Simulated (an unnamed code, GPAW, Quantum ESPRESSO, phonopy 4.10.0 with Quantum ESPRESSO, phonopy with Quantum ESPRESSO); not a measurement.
# K3Os (Fm-3m): zone-centre modes from displaced atoms

Is this structure of K3Os (Fm-3m) stable at the zone centre?

Calculated with Quantum ESPRESSO 7.5; DFT PBE, plane waves, GBRV ultrasoft pseudopotentials (first level).

The structure was built from a prototype and need not be the compound's stable phase.

### Step 1. The starting structure

It takes space group Fm-3m (No. 225, cubic). Conventional cell: a = 9.596 Å, b = 9.596 Å, c = 9.596 Å, α = 90.00°, β = 90.00°, γ = 90.00°. Os has 8 K at 4.16 Å nearest. K has 8 K at 4.16 Å nearest. Nearest to K lie 4 Os at 4.16 Å and 4 K at 4.16 Å. Farther neighbours are not listed.

### Step 2. A first look

A cheap run with smearing and empty bands tells whether the crystal has a gap, which sets the smearing width and the k meshes later on.

This step: DFT PBE, scalar-relativistic, plane waves, PAW; PAW set soft_1 (unnamed code).

Input file input.yaml:

```yaml
crystal:
  lattice:
    - [-4.79791576, 0.0, 4.79791576]
    - [0.0, 4.79791576, 4.79791576]
    - [-4.79791576, 4.79791576, 0.0]
  atoms:
    - { symbol: Os, position: [0.0, 0.0, 0.0] }
    - { symbol: K, position: [0.5, 0.5, 0.5] }
    - { symbol: K, position: [0.75, 0.75, 0.75] }
    - { symbol: K, position: [0.25, 0.25, 0.25] }
kpoints:
  mp_grid: { grid: [4, 4, 4] }
hamiltonian:
  xc: pbe
  pseudopotentials: { kind: paw, paw: { folder: soft_1 } }
scf:
  occupations: { method: gaussian, width: 0.1 }
output:
  forces: true
  stress: true
  eigenvalues: true
```

Command:

```console
dft run input.yaml --threads 4 --pin off --max-ram 9216MiB --backend cpu --events-out ev --progress --plain --runs-dir out
```

Numbers of over 12 decimals in the logs are rounded to 6 here.

Log:

```text
Engine: dft, aarch64-unknown-linux-gnu
Pseudopotentials: kind: paw
Pseudopotential: Os, paw, valence charge 16, recommended cutoff 420 eV (normal), soft_1/Os.paw
Pseudopotential: K, paw, valence charge 9, recommended cutoff 420 eV (normal), soft_1/K.paw
Functional definition: PBE
  parameter kappa = 0.804
  parameter beta = 0.066725
  exchange = pbe_x(kappa = kappa, mu = beta*pi^2/3)
  correlation = pbe_c(beta = beta)
Crystal: 4 atoms, lattice volume = 220.896 Å³
Basis set: ecut = 420 eV, 4285 PW (Γ), exchange–correlation on 96×96×96 points (8 copies of the dense FFT grid, shifted against one another)
Bands: 26, of which v1, the nominal top of the filled ones, is band 22 counted from 1 (21 counted from 0)
Symmetry: 48 space group operations
Space group: Fm-3m (ITA 225), of the structure as read, at distance tolerance 6.0e-5 Å
k-points: 8 of 64
Non-local potential: Os, projectors of the file, l = 0: 3, l = 1: 2, l = 2: 2, l = 3: 1
[...]
E_smearing   = -0.108830  (= −TS)
  E_closure    = 0.000000  (closes the sum)
  Σ components = -15992.653842   (vs F -15992.653842, Δ=0.00e0)
--- Forces (eV/Å), atoms counted from 1 ---
  atom   1  Os     0.00000000     0.00000000    -0.00000000
  atom   2  K     -0.00000000    -0.00000000    -0.00000000
  atom   3  K     -0.00000000    -0.00000000    -0.00000000
  atom   4  K      0.00000000    -0.00000000     0.00000000
  max |Σ_I F_I| component: 1.50e-17 eV/Å
--- Stress (GPa, compression-positive) ---
       -2.376252      -0.000000       0.000000
       -0.000000      -2.376252      -0.000000
        0.000000      -0.000000      -2.376252
  P = ⅓ Tr σ = -2.3763 GPa (-23.763 kbar)
--- Band table (eV; the first three rows and the last of 8) ---
  k-point 0: bands = [... 18 lower, 2.7075, 2.7075, 2.7088, 2.7088, 4.6126, 4.7788, 4.7788, 4.7788]
  k-point 1: bands = [... 18 lower, 2.7021, 2.7021, 2.7532, 2.7532, 3.2341, 4.6781, 4.6781, 5.3816]
  k-point 2: bands = [... 18 lower, 2.6937, 2.6960, 2.6960, 2.8031, 2.8031, 4.5639, 4.5639, 5.3716]
  k-point 7: bands = [... 18 lower, 2.5720, 2.5720, 2.7763, 2.8146, 3.3831, 3.3831, 3.6498, 5.4706]
[key lines of the parts left out:]
SCF converged after 12 iterations
Free energy (F): -15992.653842 eV
Fermi energy:    2.819700 eV
```

It took 3.2 s on 4 threads of Arm Neoverse V2, shared host; peak memory 0.53 GiB.

Numbers from this step:

```yaml
pressure: -2.376 GPa
volume_per_atom: 55.22 Å³
gap_on_the_k_mesh: 0 eV
```

No gap opens on this mesh, so smearing is kept; the start stands at -2.4 GPa.

### Step 3. Relaxing the cell, Quantum ESPRESSO PBE

A level has its own equilibrium cell, which is sought here; levels that aren't relaxed below take the first one's cell. Plane waves with GBRV ultrasoft potentials: the basis doesn't move with the atoms and converges with the cutoff.

This step: DFT PBE, plane waves, GBRV ultrasoft pseudopotentials (Quantum ESPRESSO 7.5).

Input file relax.py:

```python
import os
import numpy as np
from ase.io import read, write
from ase.calculators.espresso import Espresso, EspressoProfile
from ase.constraints import FixSymmetry
from ase.optimize import BFGS
from ase.filters import FrechetCellFilter

def calculator(label):
    return Espresso(profile=EspressoProfile(command='mpirun -n 4 pw.x -nk 4', pseudo_dir=os.path.abspath('pseudo')), directory=label,
                    pseudopotentials={'Os': 'Os.upf', 'K': 'K.upf'}, kpts=(8, 8, 8),
                    input_data=dict(ecutwfc=54.0, ecutrho=324.0, occupations='smearing', smearing='fd', degauss=0.00735, conv_thr=1e-10,
                                    mixing_beta=0.7, electron_maxstep=200, tprnfor=True, tstress=True, disk_io='none'))

atoms = read('POSCAR')
atoms.set_constraint(FixSymmetry(atoms, symprec=1e-3))
atoms.calc = calculator('relax')
opt = BFGS(FrechetCellFilter(atoms), trajectory='relax.traj')
if not opt.run(fmax=0.002, steps=80):
    raise RuntimeError('relaxation not converged')
print('cell', atoms.cell.cellpar().round(4), 'volume per atom', round(atoms.get_volume() / len(atoms), 4))
```

Input file POSCAR:

```
Os K 
 1.0000000000000000
    -4.7979157600000004    0.0000000000000000    4.7979157600000004
     0.0000000000000000    4.7979157600000004    4.7979157600000004
    -4.7979157600000004    4.7979157600000004    0.0000000000000000
 Os  K  
   1   3
Direct
 -0.0000000000000000  0.0000000000000000 -0.0000000000000000
  0.5000000000000000  0.5000000000000000  0.5000000000000000
  0.7500000000000000  0.7500000000000000  0.7500000000000000
  0.2500000000000000  0.2500000000000000  0.2500000000000000
```

Command:

```console
python relax.py
```

Log:

```text
[clock times left out]
Step          Energy          fmax
BFGS:    0    -5021.591653        0.779681
BFGS:    1    -5021.617314        0.773245
BFGS:    2    -5022.033320        0.618840
BFGS:    3    -5022.333734        0.384795
BFGS:    4    -5022.465684        0.054665
BFGS:    5    -5022.467047        0.010477
BFGS:    6    -5022.467264        0.000126
cell [ 5.7836  5.7836  5.7836 60.     60.     60.    ] volume per atom 34.1992
```

Relaxation path:

| step | energy less that of the first step (eV) | volume (Å³) |
| --- | --- | --- |
| 1 | 0.0000 | 220.90 |
| 2 | -0.0257 | 219.06 |
| 3 | -0.4417 | 188.55 |
| 4 | -0.7421 | 162.28 |
| 5 | -0.8740 | 139.68 |
| 6 | -0.8754 | 136.25 |
| 7 | -0.8756 | 136.80 |

| cell as run | before | after | change |
| --- | --- | --- | --- |
| a (Å) | 6.785 | 5.784 | -14.8 % |
| b (Å) | 6.785 | 5.784 | -14.8 % |
| c (Å) | 6.785 | 5.784 | -14.8 % |
| volume (Å³/atom) | 55.22 | 34.20 | -38.1 % |

The relaxed structure:

```
Os K
1.0
    -4.08961    0.00000    4.08961
     0.00000    4.08961    4.08961
    -4.08961    4.08961    0.00000
Os K
1 3
Cartesian
  0.0000 0.0000 0.0000
  -4.0896 4.0896 4.0896
  -6.1344 6.1344 6.1344
  -2.0448 2.0448 2.0448
```

Numbers from this step:

* volume per atom: 34.20 Å³

The cutoff is raised for this step, since the stress converges more slowly than the forces and a low one would shrink the cell.

### Step 4. Forces on displaced atoms, Quantum ESPRESSO PBE (own cell)

At the zone centre all cells move alike, so single atoms of the unit cell are moved, by 0.01 Å along the few directions that symmetry leaves unlike.

Input file forces.py:

```python
import os
import numpy as np
from ase.io import read, write
from ase.calculators.espresso import Espresso, EspressoProfile
from glob import glob

def calculator(label):
    return Espresso(profile=EspressoProfile(command='mpirun -n 4 pw.x -nk 4', pseudo_dir=os.path.abspath('pseudo')), directory=label,
                    pseudopotentials={'Os': 'Os.upf', 'K': 'K.upf'}, kpts=(8, 8, 8),
                    input_data=dict(ecutwfc=40.0, ecutrho=240.0, occupations='smearing', smearing='fd', degauss=0.00735, conv_thr=1e-10,
                                    mixing_beta=0.7, electron_maxstep=200, tprnfor=True, tstress=False, disk_io='none'))

forces = []
for name in sorted(glob('POSCAR-*')):
    atoms = read(name, format='vasp')
    atoms.calc = calculator(name.replace('POSCAR', 'disp'))
    forces.append(atoms.get_forces())
    print(name, 'energy', round(atoms.get_potential_energy(), 6), 'eV  largest force', round(float(abs(forces[-1]).max()), 5), 'eV/A', flush=True)
np.save('forces.npy', np.array(forces))
```

Input file POSCAR:

```
Os K 
 1.0000000000000000
    -4.0896088000000006    0.0000000000000000    4.0896088000000015
     0.0000000000000000    4.0896087999999997    4.0896087999999988
    -4.0896088000000006    4.0896088000000024    0.0000000000000000
 Os  K  
   1   3
Direct
  0.0000000000000000  0.0000000000000000 -0.0000000000000000
  0.5000000000000001  0.5000000000000000  0.4999999999999999
  0.7500000000000003  0.7499999999999999  0.7499999999999999
  0.2500000000000001  0.2500000000000000  0.2499999999999999
```

Input file displace.py:

```python
import phonopy
from phonopy.interface.calculator import read_crystal_structure, write_supercells_with_displacements

cell, info = read_crystal_structure('POSCAR', interface_mode='vasp')
ph = phonopy.Phonopy(cell, supercell_matrix=[1, 1, 1], primitive_matrix='P')
ph.generate_displacements(distance=0.01)
write_supercells_with_displacements('vasp', ph.supercell, ph.supercells_with_displacements)
ph.save('phonopy_disp.yaml')
print(len(ph.supercells_with_displacements), 'displaced supercells of', len(ph.supercell), 'atoms')
```

Command:

```console
python displace.py
python forces.py
```

Log:

```text
POSCAR-001 energy -5022.369901 eV  largest force 0.00669 eV/A
POSCAR-002 energy -5022.369901 eV  largest force 0.00664 eV/A
POSCAR-003 energy -5022.369874 eV  largest force 0.01038 eV/A
```

The largest force components lie between 0.0066 and 0.010 eV/Å. The forces are taken at 40 Ry, well under the cutoff of the relaxation, so they carry a larger basis error.

### Step 5. From forces to phonons, Quantum ESPRESSO PBE (own cell)

Forces over shifts give the constants, symmetry fills in the rest, and the drift of the forces is removed so that the acoustic modes vanish at Γ.

Input file phonons.py:

```python
import numpy as np
import phonopy

ph = phonopy.load('phonopy_disp.yaml', produce_fc=False, is_nac=False)
f = np.load('forces.npy')
ph.forces = f - f.mean(axis=1, keepdims=True)
ph.produce_force_constants()
ph.symmetrize_force_constants()
ph.run_qpoints([[0, 0, 0]])
print('THz', np.round(ph.qpoints.frequencies[0], 3))
ph.set_irreps([0, 0, 0], degeneracy_tolerance=0.05)
ph.show_irreps()
```

Command:

```console
python phonons.py
```

Log:

```text
THz [-0.    -0.    -0.     1.516  1.516  1.516  3.372  3.372  3.372  3.432
  3.432  3.432]

-------------------------------
  Irreducible representations
-------------------------------
q-point: [0. 0. 0.]
Point group: m-3m
Point group at q-point: m-3m

Original rotation matrices:

     1         2         3         4         5         6
 --------  --------  --------  --------  --------  --------
  1  0  0  -1  0  0   1  1  1  -1 -1 -1   0  1  0   0 -1  0
  0  1  0   0 -1  0   0  0 -1   0  0  1   1  0  0  -1  0  0
  0  0  1   0  0 -1  -1  0  0   1  0  0  -1 -1 -1   1  1  1

     7         8         9        10        11        12
 --------  --------  --------  --------  --------  --------
  0  0 -1   0  0  1   0  0  1   0  0 -1  -1  0  0   1  0  0
  1  1  1  -1 -1 -1  -1 -1 -1   1  1  1   0 -1  0   0  1  0
  0 -1  0   0  1  0   1  0  0  -1  0  0   1  1  1  -1 -1 -1

    13        14        15        16        17        18
 --------  --------  --------  --------  --------  --------
 -1 -1 -1   1  1  1   0 -1  0   0  1  0   0  0  1   0  0 -1
  0  0  1   0  0 -1  -1  0  0   1  0  0   0  1  0   0 -1  0
  0  1  0   0 -1  0   0  0 -1   0  0  1  -1 -1 -1   1  1  1

    19        20        21        22        23        24
 --------  --------  --------  --------  --------  --------
 -1  0  0   1  0  0  -1 -1 -1   1  1  1   0 -1  0   0  1  0
  0  0 -1   0  0  1   1  0  0  -1  0  0   1  1  1  -1 -1 -1
  0 -1  0   0  1  0   0  0  1   0  0 -1  -1  0  0   1  0  0

    25        26        27        28        29        30
 --------  --------  --------  --------  --------  --------
  1  0  0  -1  0  0   1  1  1  -1 -1 -1   0  1  0   0 -1  0
 -1 -1 -1   1  1  1   0 -1  0   0  1  0   0  0  1   0  0 -1
  0  1  0   0 -1  0   0  0 -1   0  0  1   1  0  0  -1  0  0

    31        32        33        34        35        36
 --------  --------  --------  --------  --------  --------
  0  0 -1   0  0  1  -1 -1 -1   1  1  1   0 -1  0   0  1  0
[...]
37        38        39        40        41        42
 --------  --------  --------  --------  --------  --------
[...]
43        44        45        46        47        48
 --------  --------  --------  --------  --------  --------
[...]
Transformation matrix:

-0.500  0.000 -0.500
 0.000  0.500  0.500
 0.500  0.500  0.000

Rotation matrices after transformation matrix:

     E         i        C4        S4       C4^2       sgh
 --------  --------  --------  --------  --------  --------
[...]
C4        S4       C4^2       sgh       C2        sgd
 --------  --------  --------  --------  --------  --------
[...]
C4^2       sgh       C2        sgd       C3        S6
 --------  --------  --------  --------  --------  --------
[...]
C2        sgd       C3        S6        C4        S4
 --------  --------  --------  --------  --------  --------
[...]
C3        S6        C2        sgd       C3        S6
 --------  --------  --------  --------  --------  --------
[...]
C4        S4        C3        S6        C4        S4
 --------  --------  --------  --------  --------  --------
[...]
0  1  0   0 -1  0   0  0  1   0  0 -1   0  0  1   0  0 -1
  1  0  0  -1  0  0   1  0  0  -1  0  0   0 -1  0   0  1  0

    C3        S6        C2        sgd       C3        S6
 --------  --------  --------  --------  --------  --------
  0 -1  0   0  1  0  -1  0  0   1  0  0   0 -1  0   0  1  0
  0  0  1   0  0 -1   0  0  1   0  0 -1   0  0 -1   0  0  1
 -1  0  0   1  0  0   0  1  0   0 -1  0   1  0  0  -1  0  0

    C2        sgd       C3        S6        C4        S4
 --------  --------  --------  --------  --------  --------
 -1  0  0   1  0  0   0  1  0   0 -1  0   1  0  0  -1  0  0
  0  0 -1   0  0  1   0  0 -1   0  0  1   0  0 -1   0  0  1
  0 -1  0   0  1  0  -1  0  0   1  0  0   0  1  0   0 -1  0

Character table:

  1 (  -0.000): T1u
    ( 3,   0.0) ( 3, 180.0) ( 1,   0.0) ( 1, 180.0) ( 1, 180.0) ( 1,   0.0)
    ( 1,   0.0) ( 1, 180.0) ( 1, 180.0) ( 1,   0.0) ( 1, 180.0) ( 1,   0.0)
    ( 1, 180.0) ( 1,   0.0) ( 1, 180.0) ( 1,   0.0) ( 0,   0.0) ( 0,   0.0)
    ( 1, 180.0) ( 1,   0.0) ( 0,   0.0) ( 0,   0.0) ( 1,   0.0) ( 1, 180.0)
    ( 0,   0.0) ( 0,   0.0) ( 1, 180.0) ( 1,   0.0) ( 0,   0.0) ( 0,   0.0)
    ( 1,   0.0) ( 1, 180.0) ( 0,   0.0) ( 0,   0.0) ( 1,   0.0) ( 1, 180.0)
    ( 0,   0.0) ( 0,   0.0) ( 1, 180.0) ( 1,   0.0) ( 0,   0.0) ( 0,   0.0)
    ( 1, 180.0) ( 1,   0.0) ( 0,   0.0) ( 0,   0.0) ( 1,   0.0) ( 1, 180.0)

  4 (   1.516): T1u
    ( 3,   0.0) ( 3, 180.0) ( 1,   0.0) ( 1, 180.0) ( 1, 180.0) ( 1,   0.0)
    ( 1,   0.0) ( 1, 180.0) ( 1, 180.0) ( 1,   0.0) ( 1, 180.0) ( 1,   0.0)
    ( 1, 180.0) ( 1,   0.0) ( 1, 180.0) ( 1,   0.0) ( 0,   0.0) ( 0,   0.0)
    ( 1, 180.0) ( 1,   0.0) ( 0,   0.0) ( 0,   0.0) ( 1,   0.0) ( 1, 180.0)
    ( 0,   0.0) ( 0,   0.0) ( 1, 180.0) ( 1,   0.0) ( 0,   0.0) ( 0,   0.0)
    ( 1,   0.0) ( 1, 180.0) ( 0,   0.0) ( 0,   0.0) ( 1,   0.0) ( 1, 180.0)
    ( 0,   0.0) ( 0,   0.0) ( 1, 180.0) ( 1,   0.0) ( 0,   0.0) ( 0,   0.0)
    ( 1, 180.0) ( 1,   0.0) ( 0,   0.0) ( 0,   0.0) ( 1,   0.0) ( 1, 180.0)

  7 (   3.372): T2g
[...]
10 (   3.432): T1u
    ( 3,   0.0) ( 3, 180.0) ( 1,   0.0) ( 1, 180.0) ( 1, 180.0) ( 1,   0.0)
    ( 1,   0.0) ( 1, 180.0) ( 1, 180.0) ( 1,   0.0) ( 1, 180.0) ( 1,   0.0)
    ( 1, 180.0) ( 1,   0.0) ( 1, 180.0) ( 1,   0.0) ( 0,   0.0) ( 0,   0.0)
    ( 1, 180.0) ( 1,   0.0) ( 0,   0.0) ( 0,   0.0) ( 1,   0.0) ( 1, 180.0)
    ( 0,   0.0) ( 0,   0.0) ( 1, 180.0) ( 1,   0.0) ( 0,   0.0) ( 0,   0.0)
    ( 1,   0.0) ( 1, 180.0) ( 0,   0.0) ( 0,   0.0) ( 1,   0.0) ( 1, 180.0)
    ( 0,   0.0) ( 0,   0.0) ( 1, 180.0) ( 1,   0.0) ( 0,   0.0) ( 0,   0.0)
    ( 1, 180.0) ( 1,   0.0) ( 0,   0.0) ( 0,   0.0) ( 1,   0.0) ( 1, 180.0)
```

Numbers from this step:

| Property | Result |
| --- | --- |
| highest optical zone-centre mode (no LO-TO term) | 114.5 cm⁻¹ |
| lowest optical zone-centre mode | 50.56 cm⁻¹ |

No LO-TO term; unit eigenvectors of the mass-weighted matrix. Modes at Γ, with each element's share of the kinetic energy:

| mode | frequency (cm⁻¹) | symmetry | Os % | K % |
| --- | --- | --- | --- | --- |
| 1 | 0.0 | T1u | 62 | 38 |
| 2 | 0.0 | T1u | 62 | 38 |
| 3 | 0.0 | T1u | 62 | 38 |
| 4 | 50.6 | T1u | 35 | 65 |
| 5 | 50.6 | T1u | 35 | 65 |
| 6 | 50.6 | T1u | 35 | 65 |
| 7 | 112.5 | T2g | 0 | 100 |
| 8 | 112.5 | T2g | 0 | 100 |
| 9 | 112.5 | T2g | 0 | 100 |
| 10 | 114.5 | T1u | 4 | 96 |
| 11 | 114.5 | T1u | 4 | 96 |
| 12 | 114.5 | T1u | 4 | 96 |

Displacements in mode 5 (50.6 cm⁻¹), the largest set to 1:
```
Os1 -0.15 -0.18 -0.39
K2   0.38  0.46  1.00
K3   0.17  0.21  0.45
K4   0.17  0.21  0.45
```

Displacements in mode 7 (112.5 cm⁻¹), the largest set to 1:
```
Os1  0.00  0.00  0.00
K2   0.00  0.00  0.00
K3   0.47  0.52  1.00
K4  -0.47 -0.52 -1.00
```

The lowest optical mode at Γ lies at 51 cm⁻¹.

### Step 6. Forces on displaced atoms, GPAW PBE szp(dzp)

Atomic orbitals (szp(dzp)) on a grid make a smaller and less complete basis than plane waves.

This step: DFT PBE, scalar-relativistic, numerical atomic orbitals (szp(dzp)), GPAW PAW setups (GPAW 26.7.0).

Input file forces.py:

```python
import os
import numpy as np
from ase.io import read, write
from gpaw import GPAW, FermiDirac
from glob import glob
from ase.parallel import parprint, world

def calculator(label):
    return GPAW(mode='lcao', basis='szp(dzp)', h=0.14, xc='PBE', kpts={'size': (10, 10, 10), 'gamma': True},
                occupations=FermiDirac(0.1), convergence={'density': 1e-7}, maxiter=200, txt=label + '.txt')

forces = []
for name in sorted(glob('POSCAR-*')):
    atoms = read(name, format='vasp')
    atoms.calc = calculator(name.replace('POSCAR', 'disp'))
    forces.append(atoms.get_forces())
    parprint(name, 'energy', round(atoms.get_potential_energy(), 6), 'eV  largest force', round(float(abs(forces[-1]).max()), 5), 'eV/A', flush=True)
if world.rank == 0:
    np.save('forces.npy', np.array(forces))
```

POSCAR is that of step 4.

displace.py is that of step 4.

Command:

```console
python displace.py
mpirun -n 4 gpaw python forces.py
```

Log:

```text

```

The run was cut off at its time limit.

The time allotted to this level ran out, so this level gives no phonons.

### Step 7. Results

```
space group after relaxation                                   : Fm-3m
highest optical zone-centre mode (no LO-TO term) (first level) : 114.5 cm⁻¹
```

In words: With Quantum ESPRESSO PBE the optical modes of K3Os at the zone centre run from 51 to 114 cm⁻¹, so it is stable at Γ. No phonons were obtained from GPAW PBE szp(dzp). These are harmonic frequencies at zero temperature: anharmonic shifts and linewidths and thermal expansion are left out. Spin-orbit coupling is left out, which can matter for the heavy elements here. In a metal the frequencies hang on the k mesh and the smearing, most of all near Kohn anomalies. The runs are without spin polarisation, although the cell has an odd electron count or an open d or f shell, so a magnetic state was not tested. The structure is a hypothetical one, built on a prototype.

[Host names and launcher messages were left out of these logs when they were recorded.]

[Logs are printed without paths, hosts, clocks, repeated set-up lines and the standing remarks that a program may print on its own settings, such as how far it seeks lower states.]

[Hosts, paths, dates, database ids (printed as entryN), source tags and the programs' standing remarks are cut or masked in the printed files.]
